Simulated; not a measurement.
**Quasiparticle gap of BP (honeycomb monolayer)**

Wanted: the fundamental gap of BP (honeycomb monolayer) with a many-body correction, and what it costs.

Program: an electronic-structure code. Level of theory: PBE, then G0W0 on it, plane waves, PAW. Results are calculated unless marked as measured.

## Step 1: The starting structure

The cell holds 2 atoms: 1 B and 1 P. Its edges and angles: a = 3.206 Å, b = 3.206 Å, c = 23.200 Å, α = 90.0°, β = 90.0°, γ = 120.0°. Vacuum lies along c.

The structure was relaxed with PBE-D3(BJ). The runs that relaxed it are not among those shown. The Coulomb interaction is cut off across the vacuum.

## Step 2: The PBE band structure

Levels along a band path, at the cheap level, show where the edges lie and whether the meshes to come will hold them.

This step: DFT, PBE, plane waves, PAW; PAW set soft_1.

Input file input.yaml:

```yaml
crystal:
  lattice:
    - [3.2058429119, 0.0, 0.0]
    - [-1.602921456, 2.7763414023, 0.0]
    - [0.0, 0.0, 23.2]
  atoms:
    - { symbol: B, position: [0.3333333333, 0.6666666667, 0.5] }
    - { symbol: P, position: [0.6666666667, 0.3333333333, 0.5] }
  periodic: [true, true, false]
kpoints:
  mp_grid: { grid: [9, 9, 1] }
  band_path:
    path:
      - [0, 0, 0]
      - [0.5, 0, 0]
      - [0.3333333333333, 0.3333333333333, 0]
      - [0, 0, 0]
    npoints: 10
hamiltonian:
  xc: pbe
  pseudopotentials: { kind: paw, paw: { folder: soft_1 } }
scf:
  occupations: { method: fermi_dirac, width: 0.02 }
  n_extra_bands: 4
output:
  eigenvalues: true
  write_density: true
  write_potential: true
  elf: true
  volumetric_format: npy
```

The run is started by

```sh
$ dft run input.yaml --threads 8 --pin off --max-ram 17510MiB --backend cpu --events-out ev --progress --plain --runs-dir out
```

Numbers of over 12 decimals in the logs are rounded to 6 here.

Log:

```text
scf.n_extra_bands = 4 over 4 filled bands (N_el = 8.0): the run solves 8 bands
Engine: dft, aarch64-unknown-linux-gnu
Pseudopotentials: kind: paw
Pseudopotential: B, paw, valence charge 3, recommended cutoff 420 eV (normal), soft_1/B.paw
Pseudopotential: P, paw, valence charge 5, recommended cutoff 420 eV (normal), soft_1/P.paw
Functional definition: PBE
  parameter kappa = 0.804
  parameter beta = 0.066725
  exchange = pbe_x(kappa = kappa, mu = beta*pi^2/3)
  correlation = pbe_c(beta = beta)
Crystal: 2 atoms, lattice volume = 206.492 Å³
Basis set: ecut = 420 eV, 4085 PW (Γ)
Bands: 8, of which v1, the nominal top of the filled ones, is band 4 counted from 1 (3 counted from 0)
Symmetry: 12 space group operations
Space group: P-6m2 (ITA 187), of the structure as read, at distance tolerance 5.9e-5 Å
k-points: 12 of 81 (time reversal used)
Non-local potential: B, projectors of the file, l = 0: 2, l = 1: 2, l = 2: 1
Non-local potential: P, projectors of the file, l = 0: 2, l = 1: 2, l = 2: 1
PAW form: soft (Blöchl's): semilocal exchange-correlation on the pseudo side does not see the compensation charge
PAW one-centre angular grid: B, 110 points (default); XC on 64 Gauss nodes
PAW one-centre angular grid: P, 110 points (default); XC on 64 Gauss nodes
Initial density: superposition of atomic densities (neutral atoms: chi_scale 0, normalization atom)
Initial wavefunctions: pseudopotential atomic-orbital guess
Functional: x = pbe(κ = 0.804, μ = 0.219515), c = pbe(β = 0.066725)
SCF iter   1: F=—  HF=-912.512638 eV  |F-HF|=—  |Δ(HF+E_count)|=         —  Δρ=3.14e-2  dr2=2.49e0  ethr=3.10e-3  ⟨swp⟩=11.9  Hψ=1359  notcnv=0
preconditioner: auto → LDOS  [metal: Δε(μ)=0.018 eV  Ē_g=12.016 eV  σ=0.020 eV  W_gap=0.22  n_scr=10 (ndim 8)  ℏωp=7.3 eV  f_vac=0.766  D(μ)=1.17/eV (n_scr^D=6)  β→1.0]
SCF iter   2: F=—  HF=-911.632533 eV  |F-HF|=—  |Δ(HF+E_count)|=   8.80e-1  Δρ=9.55e-3  dr2=1.13e-1  ethr=3.10e-3  ⟨swp⟩=4.8  Hψ=390  notcnv=0
preconditioner: auto → none  [insulator: Δε(μ)=1.064 eV  Ē_g=11.236 eV  σ=0.020 eV  W_gap=1.00  n_scr=10 (ndim 8)  ℏωp=7.3 eV  f_vac=0.779  D(μ)=0.00/eV (n_scr^D=0)  ε∞_Penn≈1.4  β→0.5]
SCF iter   3: F=—  HF=-911.676194 eV  |F-HF|=—  |Δ(HF+E_count)|=   4.37e-2  Δρ=2.07e-3  dr2=4.49e-3  ethr=1.41e-3  ⟨swp⟩=3.5  Hψ=276  notcnv=0
SCF iter   4: F=—  HF=-911.684174 eV  |F-HF|=—  |Δ(HF+E_count)|=   7.98e-3  Δρ=6.52e-4  dr2=1.24e-3  ethr=5.61e-5  ⟨swp⟩=4.9  Hψ=294  notcnv=0
SCF iter   5: F=—  HF=-911.683894 eV  |F-HF|=—  |Δ(HF+E_count)|=   2.79e-4  Δρ=9.54e-5  dr2=8.64e-6  ethr=1.55e-5  ⟨swp⟩=2.9  Hψ=195  notcnv=0
SCF iter   6: F=—  HF=-911.683902 eV  |F-HF|=—  |Δ(HF+E_count)|=   7.95e-6  Δρ=1.37e-5  dr2=3.84e-7  ethr=1.08e-7  ⟨swp⟩=3.6  Hψ=224  notcnv=0
SCF iter   7: F=-911.683903 eV  HF=-911.683902 eV  |F-HF|=8.19e-8  |Δ(HF+E_count)|=   2.89e-8  Δρ=1.18e-6  dr2=1.44e-9  ethr=1.25e-9  ⟨swp⟩=7.7  Hψ=634  notcnv=0
SCF 1 converged in 7 iterations: F = -911.683903 eV  dr2 = 1.44e-9
  greatest PAW one-centre occupation: 0.768 electrons in one spin orbital (limit 2), on the P atom at site 1 (counted from 0), in its partial waves of l = 0
NSCF: frozen V_eff on 31 k-points
WARN: The output density's exchange-correlation potential varies sharply where the density is thin. Do not read a vacuum level from v_tot or v_xc, or from such a field of the output density. On a cell that repeats whose density bears no net charge and no dipole along the vacuum's axis use v_es (v_loc + v_h of the components); under efield.dipole_correction with no amplitude use v_es + v_field, which holds any externa [...]
SCF converged after 7 iterations
Free energy (F): -911.683903 eV
Harris-Foulkes:  -911.683902 eV  (|F-HF|=8.19e-8)
Internal energy: -911.683903 eV  (E = F + TS)
E sigma→0 (E₀):  -911.683903 eV
Fermi energy:    -4.665987 eV
--- Per-component energies (eV) ---
  E_band       = -89.140784
  E_kinetic    = 117.714186
  E_local      = -3440.666924  (includes V_loc(G=0)·N_el)
  E_nonlocal   = 40.725485
  E_hartree    = 1650.991696
  E_xc         = -105.063476
  E_vxc        = -98.590313  (∫ρ·V_xc dr)
  E_paw        = -636.409759  (= ΣΔE_a)
  E_vpaw       = -10.306612  (= ΣTr[D̂ρ^β])
  E_aug_tail   = 0.000005  (compensation charges beyond the density's cutoff)
  E_ewald      = 1461.024884
  E_smearing   = -0.000000  (= −TS)
  E_closure    = 0.000000  (closes the sum)
  Σ components = -911.683903   (vs F -911.683903, Δ=0.00e0)
--- Band table (eV; the first three rows and the last of 12) ---
  k-point 0: bands = ["-18.8277", "-9.2786", "-6.7697", "-6.7697", "-1.3624 (-1.3625°)", "-0.4422", "-0.4422", "-0.2351"]
  k-point 1: bands = ["-18.6396", "-9.0743", "-7.6747", "-7.1153", "-1.1635 (-1.1636°)", "-0.7317 (-0.7318°)", "0.0005", "0.3033"]
  k-point 2: bands = ["-18.0854", "-9.5720", "-8.4707", "-7.8004", "-1.4136", "-0.3940 (-0.3941°)", "0.5316", "0.7580"]
  k-point 11: bands = ["-15.3785", "-13.0375", "-11.4042", "-5.1085", "-4.2235", "1.2650", "2.1894", "3.3531"]
  ° read free of the cell's end (the report's vacuum.weakly_bound_levels)
```

Elapsed: 1.1 s, on 8 threads of Arm Neoverse V1, shared host; peak memory 0.48 GiB; 7.2 s of CPU time.

Numbers from this step:

| Item | Value |
| --- | --- |
| filled bands | 4 |
| gap | 0.8850 eV |
| valence top at | K |
| conduction bottom at | K |
| least direct gap | 0.8850 eV |
| cell height | 23.2 Å |
| thickness between outer atoms | 0 Å |
| ionisation potential (top face) | 5.108 eV |
| electron affinity (top face) | 4.223 eV |

The gap is direct, at (0.333, 0.333, 0.000).

Electronic bands along the path, in eV, zero at the top of the highest nominally filled band; v1 is the highest filled band, c1 the lowest empty one:

```csv
point,v4,v3,v2,v1,c1,c2,c3,c4
Γ,-13.72,-4.17,-1.66,-1.66,3.75,4.67,4.67,4.87
halfway,-12.78,-4.98,-3.15,-2.86,3.55,4.95,5.13,6.08
M,-10.91,-8.35,-3.66,-1.06,1.46,2.86,7.84,8.79
halfway,-10.67,-8.15,-5.02,-0.72,1.38,4.85,7.54,8.05
K,-10.27,-7.93,-6.30,0.00,0.89,6.37,7.30,8.46
halfway,-12.48,-5.30,-3.81,-2.82,4.57,4.84,5.39,6.44
Γ,-13.72,-4.17,-1.66,-1.66,3.75,4.67,4.67,4.87
```

The electronic bands as a text plot (rows in eV, shown from -8.0 to 4.9 only):

```
    4.6 |+++++  ++                 +                +++++++++++++
    4.1 |   ++++++  ++            +                      +++++++
    3.5 |+++      ++++          ++                ++            +
    3.0 |             ++++++++++
    2.5 |               ++                     +++
    1.9 |                 ++                 ++
    1.4 |                   ++++++++++     ++
    0.9 |                             +++++
    0.3 |
   -0.2 |                            ********
   -0.8 |                      ******        **
   -1.3 |                 *****
   -1.8 |*****          **                     ***         ******
   -2.4 |   ******    **                          **     ****
   -2.9 |         ****                              *****
   -3.4 |     ****    ********                        *****
   -4.0 |*********            **                    **     ******
   -4.5 |                       ***               **  ***
   -5.0 |         **               *           ***  **
   -5.6 |                           **       **
   -6.1 |           **                *******     **
   -6.7 |             **                       ***
   -7.2 |
   -7.7 |               **            *********
         Γ                   M           K                      Γ
```

ELF in the ca plane at fractional y = 0.333, with atoms of P within 0.2 Å of it. It is the smooth field of the valence electrons, not physical close to the nuclei.

Ten even steps from '0' (0.00) to '9' (0.80), each cell a mean:
```
00000000000000001258999998531000000000000000
00000000000000002479952599752000000000000000
00000000000000002589920189853100000000000000
00000000000000002479963699752000000000000000
00000000000000001257999997521000000000000000
00000000000000000124688874210000000000000000
00000000000000000013466653100000000000000000
00000000000000000125789875210000000000000000
```
Columns run along c (16.0 Å, from fractional 0.16 to 0.84 of the cell), rows up along a (3.2 Å). Atoms in or near the plane, at fractional coordinates: P at (0.50, 0.67).

Valence density in the ca plane at fractional y = 0.333, with atoms of P within 0.2 Å of it. It is the smooth field of the valence electrons, not physical close to the nuclei.

Ten even steps from '0' (0.00 e/Å³) to '9' (0.73 e/Å³), each cell a mean:
```
00000000000000000002589852000000000000000000
00000000000000000013776773100000000000000000
00000000000000000013752573100000000000000000
00000000000000000003687873100000000000000000
00000000000000000002489852000000000000000000
00000000000000000001256531000000000000000000
00000000000000000001245421000000000000000000
00000000000000000001356531000000000000000000
```
Columns run along c (16.0 Å, from fractional 0.16 to 0.84 of the cell), rows up along a (3.2 Å). Atoms in or near the plane, at fractional coordinates: P at (0.50, 0.67).

## Step 3: G0W0 on the 6×6×1 mesh

Now the one-shot GW correction: screening in the RPA, then the self-energy of the levels asked for. This step takes PAW set soft_1 files.

This step: G0W0 on PBE, plane waves, PAW; PAW set soft_1.

input.yaml, the sections that differ from step 2:

```yaml
kpoints:
  mp_grid: { grid: [6, 6, 1] }
scf:
  occupations: { method: fixed }
  convergence: { dr2_threshold: 1.0e-10 }
gw:
  n_empty_bands: 245
  ecut_chi: 65.0
  qp_bands: [v2, c2]
  qp_kpoints: band_edges
  screening: { model: contour_deformation }
# crystal, hamiltonian: as in step 2
# output: removed
```

Log:

```text
[...]
Crystal: 2 atoms, lattice volume = 206.492 Å³
Basis set: ecut = 420 eV, 4085 PW (Γ)
Bands: 8, of which v1, the nominal top of the filled ones, is band 4 counted from 1 (3 counted from 0)
[... 1 set-up line as in the run before ...]
[...]
k-points: 7 of 36 (time reversal used)
[...]
SCF iter   1: F=—  HF=-912.486080 eV  |F-HF|=—  |Δ(HF+E_count)|=         —  Δρ=3.09e-2  dr2=2.37e0  ethr=3.10e-3  ⟨swp⟩=7.6  Hψ=518  notcnv=0  defer=13
[...]
SCF iter   9: F=-911.673840 eV  HF=-911.673840 eV  |F-HF|=9.66e-12  |Δ(HF+E_count)|=  1.47e-10  Δρ=1.08e-7  dr2=2.16e-11  ethr=1.25e-12  ⟨swp⟩=12.1  Hψ=478  notcnv=0
SCF 1 converged in 9 iterations: F = -911.673840 eV  dr2 = 2.16e-11
[...]
NSCF: frozen V_eff on 7 k-points
G₀W₀ screening: q 1/7
[... further progress lines ...]
SCF converged after 9 iterations
Free energy (F): -911.673840 eV
[...]
Internal energy: -911.673840 eV  (E = F + TS)
E sigma→0 (E₀):  -911.673840 eV
Fermi energy:    -5.101863 eV
[...]
--- Band table (eV; the first three rows and the last of 7) ---
[...]
° read free of the cell's end (the report's vacuum.weakly_bound_levels)
--- G₀W₀: contour deformation, 7 samples at zero and on the imaginary axis and 2 off it, 36 q-points, 245 empty bands' worth ---
  eigenvalues of the whole cell's RPA ε∞ on this k-mesh (on a slab, of 1 + 4πα/V) = 1.1059, 7.5281, 7.5281; static W/v taken at q = 0 is 0.379199
  bands read: the sum over 249 bands ends inside a degenerate multiplet in 1 slot, whose members it reads at an even weight; the widest, k=0: bands 249 to 250 (counted from 1) at 1/2 each
  gw.qp_kpoints: band_edges: 5 of 7 stored k-points solved, in 1 pass; an edge of the gap read off the rows below is read off those points alone
    valence top: of the k-points left out ik 5 came nearest to being solved in a further pass, in band 4 (counted from 1, as in the quasiparticle table): it holds the edge there only if its correction is more favourable than any solved in that band by at least 1.245 eV; those differ by 0.056 eV
    conduction bottom: of the k-points left out ik 5 came nearest to being solved in a further pass, in band 5 (counted from 1, as in the quasiparticle table): it holds the edge there only if its correction is more favourable than any solved in that band by at least 0.856 eV; those differ by 0.524 eV
  `?` marks the rows in doubt; gw_qp.tsv's column doubts and the gw_qp event give each row's grounds
    ik  band        ε_KS         Σx   Σc(E_QP)       V_xc       Z   E_QP_lin       E_QP  E_QP is
     0     3     -6.7717   -17.7791     2.4234   -15.1572  0.6150    -6.9758    -6.9702  root
     0     4     -6.7717   -17.7791     2.4234   -15.1572  0.6150    -6.9758    -6.9702  root
     0     5     -1.3628    -1.6738    -2.5560    -4.2261  0.6976    -1.3665    -1.3665  root
     0     6     -0.4420    -7.7302    -4.9183   -13.2356  0.6064     0.2218     0.1451  root
     1     3     -8.5719   -18.1922     3.0888   -14.8831  0.5769    -8.8006    -8.7922  root ?
     1     4     -7.4507   -17.7598     2.6253   -14.9123  0.6070    -7.6804    -7.6729  root
     1     5     -1.1488    -6.7039    -4.4096   -11.6018  0.6216    -0.6146    -0.6606  root
     1     6     -0.7523    -2.4902    -2.8434    -5.4197  0.6838    -0.6653    -0.6662  root
     2     3     -8.3982   -17.9552     3.0036   -14.6998  0.5910    -8.6592    -8.6500  root ?
     2     4     -7.5109   -14.0224     2.3480   -11.4295  0.5504    -7.7676    -7.7558  root ?
     2     5     -1.9282    -7.7153    -4.5240   -12.7592  0.6206    -1.3560    -1.4084  root
     2     6     -1.5726    -6.7955    -4.6316   -11.7021  0.5428    -1.2890    -1.2976  root ?
     3     3     -8.7671   -18.0622     3.1576   -14.6404  0.5895    -9.0423    -9.0313  root ?
     3     4     -6.1684   -13.6955     1.4351   -12.0255  0.5978    -6.4119    -6.4032  root ?
     3     5     -3.6460    -7.1448    -3.4689   -10.8957  0.6202    -3.3520    -3.3639  root
     3     6     -2.2532    -7.7572    -4.4442   -12.7083  0.6176    -1.7027    -1.7464  root
     6     3    -11.4055   -17.5920     4.1318   -13.2488  0.5075   -11.6273   -11.6168  root ?
     6     4     -5.1019   -13.7057     0.7772   -12.7398  0.6158    -5.2953    -5.2906  root
     6     5     -4.2294    -7.4957    -3.2317   -11.0244  0.6180    -3.9192    -3.9323  root
     6     6      1.2648    -3.4221    -4.1925    -7.7821  0.6757     1.4344     1.4322  root
```

The job ended after 18 s (8 threads; peak memory 2.2 GiB).

This step gave:

```
bands summed                                 : 249
plane waves in the screening matrix          : 235
q-points in the mesh                         : 36
G0W0 gap on the mesh                         : 1.358 eV
k of the valence top                         : 0.3333, 0.3333, 0
k of the conduction bottom                   : 0.3333, 0.3333, 0
starting gap on the mesh                     : 0.8725 eV
Z at the valence top                         : 0.6158
Z at the conduction bottom                   : 0.6180
least direct G0W0 gap on the computed points : 1.358 eV
```

The gap on the mesh goes from 0.87 eV to 1.36 eV, a correction of +0.49 eV. Between the two edge states, bare exchange in place of the xc potential would open the gap by 4.49 eV, and correlation takes back 4.01 eV.

Limits: finite bands, cutoff and mesh; coarse mesh for a sheet. v1 is the top filled band, c1 the lowest empty one. The levels before and after the correction (eV, zero at the valence-band top of each column):

```csv
,conduction bottom,valence top
Kohn-Sham,0.87,0.00
G0W0,1.36,0.00
```

```csv
,level,occupation,energy (eV)
Kohn-Sham,(0.333 0.333 0) v2,2,-6.304
Kohn-Sham,(0.333 0.333 0) v1,2,0.000
Kohn-Sham,(0.333 0.333 0) c1,0,0.873
Kohn-Sham,(0.333 0.333 0) c2,0,6.367
G0W0,(0.333 0.333 0) v2,2,-6.326
G0W0,(0.333 0.333 0) v1,2,0.000
G0W0,(0.333 0.333 0) c1,0,1.358
G0W0,(0.333 0.333 0) c2,0,6.723
```

The parts of the quasiparticle energy at the two band edges (eV; QP = start + Σx + Σc − Vxc):

```csv
run,edge,start,Σx,Σc,Vxc,Z,QP
G0W0,valence top,-5.10,-13.71,0.78,-12.74,0.62,-5.29
G0W0,conduction bottom,-4.23,-7.50,-3.23,-11.02,0.62,-3.93
```

## Step 4: Outcome

- PBE gap: 0.89 eV, direct
- G0W0 gap on the mesh: 1.36 eV, from k = (0.333, 0.333, 0.000) to k = (0.333, 0.333, 0.000)
- GW settings: 6×6×1 mesh, 245 empty bands, screening to 65 eV, PAW set soft_1 files
- known limits: not at the basis limit; coarse mesh for a sheet

What this shows: G0W0 changes the gap by +0.49 eV, from 0.87 eV to 1.36 eV on the mesh: the valence edge shifts by −0.19 eV and the conduction edge by +0.30 eV on the run's own scale; in a sheet such absolute shifts are far from their band limit. Z is 0.62 and 0.62 at the edges, low enough that weight is lost to satellites. The GW step took 18 s, about 16 times the 1.1 s of the PBE step. The run is at finite bands, cutoff and mesh; with a second rung (105 bands and 36 eV gave 1.35 eV, 249 bands and 65 eV 1.36 eV), a line in one over the bands estimates the limit at 1.36 eV on this mesh. The mesh in the plane is coarse for a sheet; gap and any exciton binding can still move on denser ones.

[Paths, hosts, dates, memory and timing lines, banners, echoed tables and standing remarks are left out of the program output.]

[Logs are printed without paths, hosts, clocks, repeated set-up lines and the standing remarks that a program may print on its own settings, such as how far it seeks lower states.]

[Runs of the session that timed out or met a known fault of the program may be left out.]

[Cells called generated may have been cut or substituted from an entry of the Crystallography Open Database or the Materials Project.]

[Hosts, paths, dates, database ids (printed as entryN), source tags and the programs' standing remarks are cut or masked in the printed files.]
